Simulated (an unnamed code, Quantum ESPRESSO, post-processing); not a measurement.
Entries from a set of simulations; values are calculated unless marked as measured.

**Ballistic transmission: B chain with one bond drawn out by 0.3 Å**

The cell holds 12 atoms: 12 B. Cell: a = 7.500 Å, b = 7.500 Å, c = 18.900 Å, α = 90.0°, β = 90.0°, γ = 90.0°. Regions: left lead, 6 atoms (6 B); right lead, 6 atoms (6 B). Vacuum lies along a and b. The structure is stacked along c, and the current runs across the ab planes.

```
B
1.0
     7.50000    0.00000    0.00000
     0.00000    7.50000    0.00000
     0.00000    0.00000   18.90000
B
12
Direct
  0.50000 0.50000 0.00000
  0.50000 0.50000 0.08201
  0.50000 0.50000 0.16402
  0.50000 0.50000 0.24603
  0.50000 0.50000 0.32804
  0.50000 0.50000 0.41005
  0.50000 0.50000 0.50794
  0.50000 0.50000 0.58995
  0.50000 0.50000 0.67196
  0.50000 0.50000 0.75397
  0.50000 0.50000 0.83598
  0.50000 0.50000 0.91799
```

- method: plane-wave DFT, PBE, GBRV ultrasoft pseudopotentials (and 3 further levels or steps)
- program: Quantum ESPRESSO 7.5, the unnamed code and post-processing
- settings of one run: cutoff 34 Ry, smearing, Marzari-Vanderbilt smearing, smearing width 0.01 Ry, SCF threshold 1.00e-7 Ry, gbrv-pbe-1.5 potentials, 1×1×3 k-mesh, mpi ranks 2, pools 1, omp threads 1
- notes: the unnamed code finds a step of 42 meV across the lead’s period inside the junction cell: the lead is too short to be bulk-like, which bears on both codes. The geometry is as built, not relaxed, and the leads are short.
- conductance from T at the Fermi level, a cell (G₀ = 2e²/h): 1.91 G₀
- lead channels per spin: 2.00
- the same conductance by the unnamed code: 1.90 G₀

The junction conducts 1.91 G₀ a cell at the Fermi level (PBE, GBRV ultrasoft). At the Fermi level the junction passes 96 % of what the leads offer, nearly all.

Measured cost of this study's runs, whether or not they are used above (PBE, B, 12 atoms), on shared hosts:

| program | run | k-mesh | cutoff | hardware | wall time |
| --- | --- | --- | --- | --- | --- |
| unnamed code | SCF and transmission | 1×1×4 | 420 eV | 2 threads of Arm Neoverse N1 | 32 s |

Each time is that of one step. Some steps read the files of earlier runs, which need not all be listed here.

[Logs are printed without paths, hosts, clocks, repeated set-up lines and the standing remarks that a program may print on its own settings, such as how far it seeks lower states.]

[Hosts, paths, dates, database ids (printed as entryN), source tags and the programs' standing remarks are cut or masked in the printed files.]

[Maps of the electrostatic potential energy from the unnamed code leave out the sawtooth potential of an applied field or a dipole correction, so their vacuum need not be flat; planar profiles and work functions include it.]
